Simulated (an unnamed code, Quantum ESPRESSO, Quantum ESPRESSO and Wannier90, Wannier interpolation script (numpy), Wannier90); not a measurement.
# free-standing triangular W monolayer, spacing 3.069 A: anomalous Hall and Nernst conductivities from Wannier functions

Wanted: a Wannier model of free-standing triangular W monolayer, spacing 3.069 A with spin–orbit coupling, checked against the run, and its Hall response.

Main program and level: Quantum ESPRESSO and Wannier90; PBE, plane waves, spinors with spin–orbit coupling; Wannier interpolation.

This is a report of a sequence of runs, with most program output left out.

## 1. Set-up

The cell holds 1 atom: 1 W. Cell: a = 3.069 Å, b = 3.069 Å, c = 14.000 Å, α = 90.0°, β = 90.0°, γ = 120.0°. model lattice. Vacuum lies along c.

 

## 2. Self-consistent run

Anomalous and spin Hall currents need spin–orbit coupling here, so the states are spinors from the start. The run fixes the density and the energy scale for the windows of the Wannier step. With the coupling on, the direction of the moments lowers the symmetry and decides which components may be finite.

Starting order: parallel moments, majority spin along (0.00, 0.00, 1.00).

File scf.in:

```
&control
  calculation = 'scf', prefix = 'w', outdir = './tmp', pseudo_dir = './pseudo'
/
&system
  ibrav = 0, nat = 1, ntyp = 1
  ecutwfc = 63
  occupations = 'smearing', smearing = 'fd', degauss = 0.003675
  nbnd = 29
  noncolin = .true., lspinorb = .true.
  starting_magnetization(1) = 0.107, angle1(1) = 0.0000, angle2(1) = 0.0000
/
&electrons
  conv_thr = 1e-09, mixing_beta = 0.4, mixing_mode = 'plain', electron_maxstep = 100
/
CELL_PARAMETERS angstrom
 3.06900000 0.00000000 0.00000000
 -1.53450000 2.65783200 0.00000000
 0.00000000 0.00000000 14.00000000
ATOMIC_SPECIES
 W 1.0 W.upf
ATOMIC_POSITIONS crystal
 W 0.00000000 0.00000000 0.50000000
K_POINTS automatic
 8 8 1 0 0 0
```

On the command line:

```console
$ OMP_NUM_THREADS=1 mpirun -n 2 pw.x -nk 2 -in scf.in > scf.out
```

Wall time 50 s (2 MPI ranks of Arm Neoverse V2, shared host); 99 s of CPU time.

This step gave:

```yaml
fermi_energy: -1.094 eV
magnetization: 0, 0, 1.02 μB
absolute_magnetization: 1.03 μB
```

Spin moment in the sphere by atom:

```tsv
atom	x (μB)	y (μB)	z (μB)	size
W1	0.000	0.000	0.698	0.698
```

The run ends ferromagnetic, in the typed pattern.

## 3. Reference path

A path that lies mostly off the mesh serves as the test of the interpolation.

File bands.in:

```
&control
  calculation = 'bands', prefix = 'w', outdir = './tmp', pseudo_dir = './pseudo', verbosity = 'low'
/
&system
  ibrav = 0, nat = 1, ntyp = 1
  ecutwfc = 63
  occupations = 'smearing', smearing = 'fd', degauss = 0.003675
  nbnd = 29
  noncolin = .true., lspinorb = .true.
  starting_magnetization(1) = 0.107, angle1(1) = 0.0000, angle2(1) = 0.0000
/
&electrons
  conv_thr = 1e-09, mixing_beta = 0.4, mixing_mode = 'plain', electron_maxstep = 100, diago_full_acc = .true.
/
CELL_PARAMETERS angstrom
 3.06900000 0.00000000 0.00000000
 -1.53450000 2.65783200 0.00000000
 0.00000000 0.00000000 14.00000000
ATOMIC_SPECIES
 W 1.0 W.upf
ATOMIC_POSITIONS crystal
 W 0.00000000 0.00000000 0.50000000
K_POINTS crystal_b
4
 0.00000000 0.00000000 0.00000000 10
 0.50000000 0.00000000 0.00000000 10
 0.33333333 0.33333334 0.00000000 10
 0.00000000 0.00000000 0.00000000 10
```

On the command line:

```console
$ OMP_NUM_THREADS=1 mpirun -n 2 pw.x -nk 2 -in bands.in > bands.out
```

Elapsed: 88 s, on 2 MPI ranks; 2.9 min of CPU time.

## 4. Non-self-consistent run

This interface needs every point of a uniform mesh, without symmetry, and many empty states for the outer window.

File nscf.in:

```
&control
  calculation = 'nscf', prefix = 'w', outdir = './tmp', pseudo_dir = './pseudo', verbosity = 'low'
/
&system
  ibrav = 0, nat = 1, ntyp = 1
  ecutwfc = 63
  occupations = 'smearing', smearing = 'fd', degauss = 0.003675
  nbnd = 89
  noncolin = .true., lspinorb = .true.
  starting_magnetization(1) = 0.107, angle1(1) = 0.0000, angle2(1) = 0.0000
  nosym = .true., noinv = .true.
/
&electrons
  conv_thr = 1e-09, mixing_beta = 0.4, mixing_mode = 'plain', electron_maxstep = 100, diago_full_acc = .true.
/
CELL_PARAMETERS angstrom
 3.06900000 0.00000000 0.00000000
 -1.53450000 2.65783200 0.00000000
 0.00000000 0.00000000 14.00000000
ATOMIC_SPECIES
 W 1.0 W.upf
ATOMIC_POSITIONS crystal
 W 0.00000000 0.00000000 0.50000000
K_POINTS crystal
25
 0.0000000000 0.0000000000 0.0000000000 0.04000000
 0.0000000000 0.2000000000 0.0000000000 0.04000000
 0.0000000000 0.4000000000 0.0000000000 0.04000000
 ... (the rest of the uniform mesh)
```

On the command line:

```console
$ OMP_NUM_THREADS=1 mpirun -n 2 pw.x -nk 2 -in nscf.in > nscf.out
```

Wall time 5.1 min (2 MPI ranks); 10 min of CPU time.

## 5. The interface to Wannier90

Overlaps between neighbouring points give spreads and the position operator; the spin matrices serve the spin current.

File pw2wan.in:

```
&inputpp
  outdir = './tmp', prefix = 'w', seedname = 'w'
  write_mmn = .true., write_amn = .true., write_spn = .true., spn_formatted = .true.
/
```

On the command line:

```console
$ OMP_NUM_THREADS=1 mpirun -n 2 pw2wannier90.x -in pw2wan.in > pw2wannier90.out
```

Elapsed: 35 s, on 2 MPI ranks; 69 s of CPU time.

## 6. Another try

This run tests a mistake that is easy to make.

File w.win:

```
num_wann = 18
num_bands = 81
exclude_bands = 1-8
dis_win_max = 26.43
dis_froz_max = 9.25
dis_num_iter = 100
dis_conv_tol = 1e-7
dis_mix_ratio = 0.8
num_iter = 0
conv_tol = 1e-6
conv_window = 4
num_print_cycles = 50
guiding_centres = true
spinors = true
spn_formatted = true
write_u_matrices = true
begin projections
f=0.000000,0.000000,0.500000:s;p;d
end projections
begin unit_cell_cart
ang
 3.06900000 0.00000000 0.00000000
 -1.53450000 2.65783200 0.00000000
 0.00000000 0.00000000 14.00000000
end unit_cell_cart
begin atoms_frac
W 0.00000000 0.00000000 0.50000000
end atoms_frac
mp_grid = 5 5 1
begin kpoints
 0.0000000000 0.0000000000 0.0000000000
 0.0000000000 0.2000000000 0.0000000000
 0.0000000000 0.4000000000 0.0000000000
 ... (the rest of the uniform mesh)
end kpoints
```

On the command line:

```console
$ OMP_NUM_THREADS=1 wannier90.x w > wannier90_bad.out
```

The program refused the input before any cycle.

The program's message: “dis_windows: More states in the frozen window than target WFs”

The fault put into the input: more frozen states than functions.

Every frozen state needs a function of its own, and at some k-point this window holds more states than there are functions. The top of the frozen window has to come down.

## 7. Wannier90

The subspace is chosen for smoothness across the zone with the frozen states kept; with no localisation steps the functions are the projections of the trial orbitals on that subspace.

w.win, as its differences from that of step 6:

```diff
@@ -4,3 +4,3 @@
 dis_win_max = 26.43
-dis_froz_max = 9.25
+dis_froz_max = 1.91
 dis_num_iter = 100
```

On the command line:

```console
$ OMP_NUM_THREADS=1 mpirun -n 2 wannier90.x w > wannier90.out
```

Wannier90's subspace iteration was stopped at its cap, which is common practice; the check of the interpolation is the first test of the model.

This step gave:

| Property | Result |
| --- | --- |
| gauge-invariant spread | 19.78 Å² |
| diagonal spread | 7.00e-4 Å² |
| off-diagonal spread | 13.71 Å² |
| total spread | 33.48 Å² |

## 8. Check of the interpolation

Before any sum the model is held against the path.

File w.win:

```
(the same file with)
geninterp = true
```

On the command line:

```console
$ OMP_NUM_THREADS=1 postw90.x w > geninterp.out
```

Wannier model against the run's bands. The electronic bands at the labelled points (eV, zero at the Fermi level; # counts the bands kept):

```tsv
point	#3	#4	#5	#6	#7	#8	#9	#10
Γ	-1.43	-0.31	-0.06	0.01	0.34	0.59	0.60	1.21
halfway	-1.04	-0.72	-0.65	-0.60	-0.12	0.80	1.54	1.60
M	-1.62	-1.23	-0.09	1.22	1.67	1.78	1.87	1.88
halfway	-1.33	-0.95	-0.01	0.43	0.44	0.76	1.13	1.80
K	-0.74	-0.72	-0.58	-0.46	-0.24	0.09	0.33	1.93
halfway	-1.21	-1.00	-0.83	-0.76	-0.26	0.86	1.45	1.84
Γ	-1.43	-0.31	-0.06	0.01	0.34	0.59	0.60	1.21
```

The same for DFT:

```tsv
point	#3	#4	#5	#6	#7	#8	#9	#10
Γ	-1.43	-0.31	-0.06	0.01	0.34	0.59	0.60	1.21
M	-1.58	-1.19	-0.08	1.21	1.65	1.78	1.84	1.85
K	-0.77	-0.73	-0.63	-0.47	-0.28	0.06	0.32	1.92
Γ	-1.43	-0.31	-0.06	0.01	0.34	0.59	0.60	1.21
```

This step gave:

| Property | Result |
| --- | --- |
| miss along the path near the Fermi energy, r.m.s. | 0.0233 eV |
| miss along the path near the Fermi energy, largest | 0.0956 eV |

## 9. Hall conductivity by postw90

postw90 sums the same curvature point by point at zero temperature, here on a coarse mesh as a check of size and sign.

File w.win:

```
(the same file with)
berry = true
berry_task = ahc
berry_kmesh = 60 60 1
fermi_energy_min = -2.0943
fermi_energy_max = -0.0943
fermi_energy_step = 0.1
```

On the command line:

```console
$ OMP_NUM_THREADS=1 mpirun -n 2 postw90.x w > ahc.out
```

T = 0 K, mesh [60, 60, 1]. Table of anomalous Hall conductivity, xy by shift of the Fermi energy, zero at the Fermi energy typed for the model:

```tsv
shift of the Fermi energy (eV)	anomalous Hall conductivity, xy (e²/h)
-1.000	2.30
-0.900	3.30
-0.800	1.38
-0.700	3.94
-0.600	4.37
-0.500	3.06
-0.400	0.948
-0.300	0.837
-0.200	-0.027
-0.100	-1.27
0.000	-2.90
0.100	-0.898
0.200	0.067
0.300	0.994
0.400	0.438
0.500	-2.46
0.600	-0.373
0.700	0.176
0.800	0.4
0.900	0.457
1.000	0.768
```

The scan is centred on the Fermi energy typed for the model. At zero temperature and on this coarse mesh it is a rough check: at zero shift it gives -2.901 against -2.278 from the script's dense sum, whose Fermi energy is moved by -31 meV.

## 10. Sums over the zone

The Berry curvature peaks sharply where spin–orbit coupling splits states near the Fermi energy, so the sum is repeated on finer meshes, and a temperature smooths the occupation step.

A script takes Wannier90's subspace and gauge as they are, with no iterations of its own, and reads the exact spin matrices. Pairs of states closer than 0.02 eV are damped in the spin and orbital sums (the key broadening serves the optics alone). Meshes are rounded to multiples of the Wannier mesh, and the results are averaged over the point group, which imposes its zeros and equalities. The key l_leaves_out drops the listed p shells from the orbital operator. The cell holds 14.0 Å along the normal, vacuum included. Logs give S/cm of that cell; tables and results give the sheet's conductance, and components with a current or field along the normal have no meaning. The axis is that of the majority spin, which the programs print as a positive magnetization.

File berry.in:

```
seed = w
model = wannier90
reduce_mesh = true
fermi_energy = -1.09429
temperature = 300
threads = 2
electrons = 6
moments = -0.000 0.000 0.698
meshes = 60 60 1  130 130 1  195 195 1
outer_window = -6.85 26.43
frozen_window = -6.85 1.91
l_leaves_out = 2  # p shells of the metals
broadening = 0.1
plane = -0.5 -0.5 -0.0  1 0 0  0 1 0
plane_points = 61
node_window = 0.2
node_mesh = 14
```

On the command line:

```console
$ python berry.py berry.in
```

It took 4.4 s on 2 threads; peak memory 0.15 GiB.

Counting electrons on the dense mesh moves the Fermi energy by -31 meV from the typed one; the mesh and smearing of the self-consistent run and the miss of the model all enter. All sums of the script use the moved value.

The model follows the run's bands within 1.5 eV of the Fermi energy to 23 meV r.m.s. and 96 meV at worst, inside the 50 and 400 meV that were set as limits.

On the meshes from coarse to fine the Hall conductance at 300 K reads -2.276, -2.280 and -2.278 e²/h. The last step changes it by under 1 %, so at the Fermi energy the sum has settled for this model.

On the meshes from coarse to fine the spin Hall component z:xy at 300 K reads -0.317, -0.314 and -0.316 (hbar/e) e²/h. The last step changes it by under 1 %, so at the Fermi energy the sum has settled for this model.

T = 300 K, mesh [195, 195, 1]. The anomalous Hall conductivity, xy by shift of the Fermi energy, zero at the neutral filling:

shift of the Fermi energy (eV), anomalous Hall conductivity, xy (e²/h) and a bar from the least value:
```
    -1.50       0.23 #############
    -1.40       0.82 ###############
    -1.35       0.45 ##############
    -1.25      -1.15 #######
    -1.20      -1.11 #######
    -1.10       1.66 ###################
    -1.00       2.17 #####################
    -0.95       2.57 #######################
    -0.85       2.93 #########################
    -0.75       2.62 #######################
    -0.70       3.08 #########################
    -0.60       4.17 ##############################
    -0.55       4.17 ##############################
    -0.45       2.09 #####################
    -0.35       0.93 ################
    -0.30       0.79 ###############
    -0.20       0.14 ############
    -0.10      -0.86 ########
    -0.05      -1.54 #####
     0.00      -2.28 ##
     0.05      -2.67 
     0.10      -2.19 ##
     0.20      -0.28 ##########
     0.30       0.63 ##############
     0.35       0.82 ###############
     0.45       0.15 ############
     0.55      -1.72 ####
     0.60      -1.32 ######
     0.70       0.03 ############
     0.75       0.22 #############
     0.85       0.43 ##############
     0.95       0.59 ##############
     1.00       0.66 ###############
     1.10       0.83 ###############
     1.20       0.81 ###############
     1.25       0.59 ##############
     1.35      -0.12 ###########
     1.40      -0.38 ##########
     1.50      -0.45 ##########
```

T = 300 K, mesh [195, 195, 1]. Anomalous Nernst conductivity, xy against shift of the Fermi energy, zero at the neutral filling:

```tsv
shift of the Fermi energy (eV)	anomalous Nernst conductivity, xy (nA/K)
-1.50	-1.07
-1.40	0.108
-1.30	4.47
-1.20	-3.78
-1.10	-5.87
-1.00	-0.773
-0.90	-1.01
-0.80	0.781
-0.65	-3.08
-0.55	2.15
-0.45	6.19
-0.35	1.25
-0.25	1.90
-0.15	2.82
-0.05	4.01
0.00	3.25
0.05	-0.097
0.15	-5.48
0.25	-2.60
0.35	-0.003
0.45	3.95
0.55	1.49
0.65	-3.68
0.80	-0.62
0.90	-0.44
1.00	-0.463
1.10	-0.357
1.20	0.795
1.30	2.02
1.40	1.05
1.50	-0.731
```

Bands and moments of 0 K. The anomalous Nernst conductivity, xy by T:

```tsv
T (K)	anomalous Nernst conductivity, xy (nA/K)
50	0.934
100	1.71
150	2.35
200	2.82
300	3.25
400	3.20
500	2.94
```

T = 300 K, mesh [195, 195, 1]. Spin Hall conductivity, z:xy against shift of the Fermi energy, zero at the neutral filling:

shift of the Fermi energy (eV), spin Hall conductivity, z:xy ((hbar/e) e²/h) and a bar from the least value:
```
    -1.50      -0.26 ##############
    -1.40      -0.71 ########
    -1.30      -0.73 ########
    -1.20      -0.58 ##########
    -1.10       1.03 ##############################
    -1.00       0.93 #############################
    -0.90       0.12 ###################
    -0.80       0.67 #########################
    -0.65       0.05 ##################
    -0.55      -0.47 ###########
    -0.45      -1.01 ####
    -0.35      -1.26 #
    -0.25      -1.35 
    -0.15      -1.21 ##
    -0.05      -0.72 ########
     0.00      -0.32 #############
     0.05       0.07 ##################
     0.15       0.33 #####################
     0.25       0.02 #################
     0.35      -0.26 ##############
     0.45      -0.40 ############
     0.55      -0.42 ############
     0.65      -0.36 ############
     0.80      -0.13 ###############
     0.90       0.04 ##################
     1.00       0.26 ####################
     1.10       0.43 ######################
     1.20       0.48 #######################
     1.30       0.33 #####################
     1.40       0.10 ##################
     1.50      -0.12 ################
```

Sign(Ω) log10(1 + |Ω|/Å²), Ω along z of the filled states over k along [1.0, 0.0, 0.0] and k along [0.0, 1.0, 0.0].

Values, 12 rows by 16 columns, each cell a mean:
```
 0.09  0.17  0.62 -0.16 -0.29  0.30  0.38  0.12  0.09  0.21  0.82  0.48 -0.09  1.14  0.30  0.12
 0.42  0.22  0.24 -0.06 -0.05 -0.05  0.01  0.17  0.20  0.36  0.74  1.17  0.70  1.00  0.83  0.83
 0.07  0.03 -0.01 -0.06  0.03  0.09  0.06 -0.03  0.00  0.08  0.18  0.09  0.18  1.08  0.11  0.26
-0.23 -0.11  0.00  0.05 -0.02  0.05  0.23  0.06 -0.01  0.03 -0.03 -0.18 -0.09  1.17  0.80  0.56
 0.54  0.01 -0.01  0.10  0.10  0.50  0.13  0.05  0.29  0.21  0.08 -0.01 -0.04  0.73  0.31  0.57
 0.13  0.22  0.04 -0.01  0.03  0.51 -0.52 -0.31 -0.37  0.21  0.11  0.01 -0.05  0.24  0.15  0.09
 0.09  0.15  0.24 -0.05  0.01  0.11  0.21 -0.37 -0.31 -0.52  0.51  0.03 -0.01  0.04  0.22  0.13
 0.57  0.31  0.73 -0.04 -0.01  0.08  0.21  0.29  0.05  0.13  0.50  0.10  0.10 -0.01  0.01  0.54
 0.56  0.80  1.17 -0.09 -0.18 -0.03  0.03 -0.01  0.06  0.23  0.05 -0.02  0.05  0.00 -0.11 -0.23
 0.26  0.11  1.08  0.18  0.09  0.18  0.08  0.00 -0.03  0.06  0.09  0.03 -0.06 -0.01  0.03  0.07
 0.83  0.83  1.00  0.70  1.17  0.74  0.36  0.20  0.17  0.01 -0.05 -0.05 -0.06  0.24  0.22  0.42
 0.12  0.30  1.14 -0.09  0.48  0.82  0.21  0.09  0.12  0.38  0.30 -0.29 -0.16  0.62  0.17  0.09
```
Columns: k along [1.0, 0.0, 0.0] from -0.5 to 0.5; rows upwards: k along [0.0, 1.0, 0.0] from -0.5 to 0.5.

## 11. Spin Hall conductivity by postw90

postw90 gives one component by its own formula, as a check of size and sign.

File w.win:

```
(the same file with)
berry = true
berry_task = shc
shc_method = qiao
berry_kmesh = 60 60 1
shc_alpha = 1
shc_beta = 2
shc_gamma = 3
kubo_adpt_smr = false
kubo_smr_fixed_en_width = 0.05
fermi_energy_min = -2.0943
fermi_energy_max = -0.0943
fermi_energy_step = 0.1
```

On the command line:

```console
$ OMP_NUM_THREADS=1 mpirun -n 2 postw90.x w > shc.out
```

T = 0 K, mesh [60, 60, 1]. The spin Hall conductivity, z:xy by shift of the Fermi energy, zero at the Fermi energy typed for the model:

```tsv
shift of the Fermi energy (eV)	spin Hall conductivity, z:xy ((hbar/e) e²/h)
-1.000	0.871
-0.900	0.21
-0.800	1.03
-0.700	-0.074
-0.600	-0.329
-0.500	-0.843
-0.400	-1.17
-0.300	-1.32
-0.200	-1.24
-0.100	-0.85
0.000	0.036
0.100	0.541
0.200	0.102
0.300	-0.212
0.400	-0.39
0.500	-0.379
0.600	-0.4
0.700	-0.215
0.800	-0.046
0.900	0.081
1.000	0.372
```

The scan is centred on the Fermi energy typed for the model. At zero temperature and on this coarse mesh it is a rough check: at zero shift it gives 0.036 against -0.316 from the script's dense sum, whose Fermi energy is moved by -31 meV, the other sign, so this small value isn't confirmed.

## 12. By hand

The log gives -630.3 S/cm for a cell 14.00 Å high. A sheet's conductance is that value times the height: -630.3 S/cm × 14.00×10⁻⁸ cm = -8.824×10⁻⁵ S. One quantum is e²/h = 3.874×10⁻⁵ S, so the sheet carries -2.278 e²/h, whatever the vacuum.

## 13. Summary of results

```json
{
 "state": "ferromagnetic",
 "anomalous Hall conductivity at 300 K, σ_xy": "-2.278 e²/h",
 "anomalous Nernst conductivity at 300 K, α_xy": "3.25 nA/K",
 "spin Hall conductivity z:xy (spin:current,field) at 300 K": "-0.316 (hbar/e) e²/h",
 "Wannier functions": "18, miss along the path 23 meV r.m.s. near the Fermi energy"
}
```

What this shows: At 300 K the intrinsic Hall conductivity of the sheet is -2.28 e²/h. The spin Hall conductivity z:xy is -0.316 (hbar/e) e²/h. Within ±1.0 eV this spin Hall component is largest in size, about -1.3, with the Fermi energy shifted by -0.25 eV, and it changes sign in that range; away from zero shift the mesh wasn't checked. A shift of the Fermi energy by ±0.1 eV moves the largest component between -2.67 and -0.859 e²/h, so doping, disorder or another functional can change it much. The curvature on the map reaches about 111 Å². In the results only the spin Hall component with the spin along the moments is given; where spin–orbit splittings are small, it also hangs on the damping of close pairs (0.02 eV here). Only the intrinsic part is computed; wherever there are carriers, scattering adds side-jump and skew parts of either sign. The typed magnetic state was kept; it was not shown to be the lowest, and a real sample may order otherwise. The atoms were not relaxed.

[Logs and program files are shortened in this print: banners, set-up blocks, solver, clock and traceback lines can be left out without a mark of their own.]

[Logs are printed without paths, hosts, clocks, repeated set-up lines and the standing remarks that a program may print on its own settings, such as how far it seeks lower states.]

[Hosts, paths, dates, database ids (printed as entryN), source tags and the programs' standing remarks are cut or masked in the printed files.]

[Where a cell is said to come from a database of computed structures, the database is the Materials Project.]

[Lattice constants of own cells that a recipe calls measured were typed without a cited source.]

[This study's Quantum ESPRESSO runs used version 7.5.]
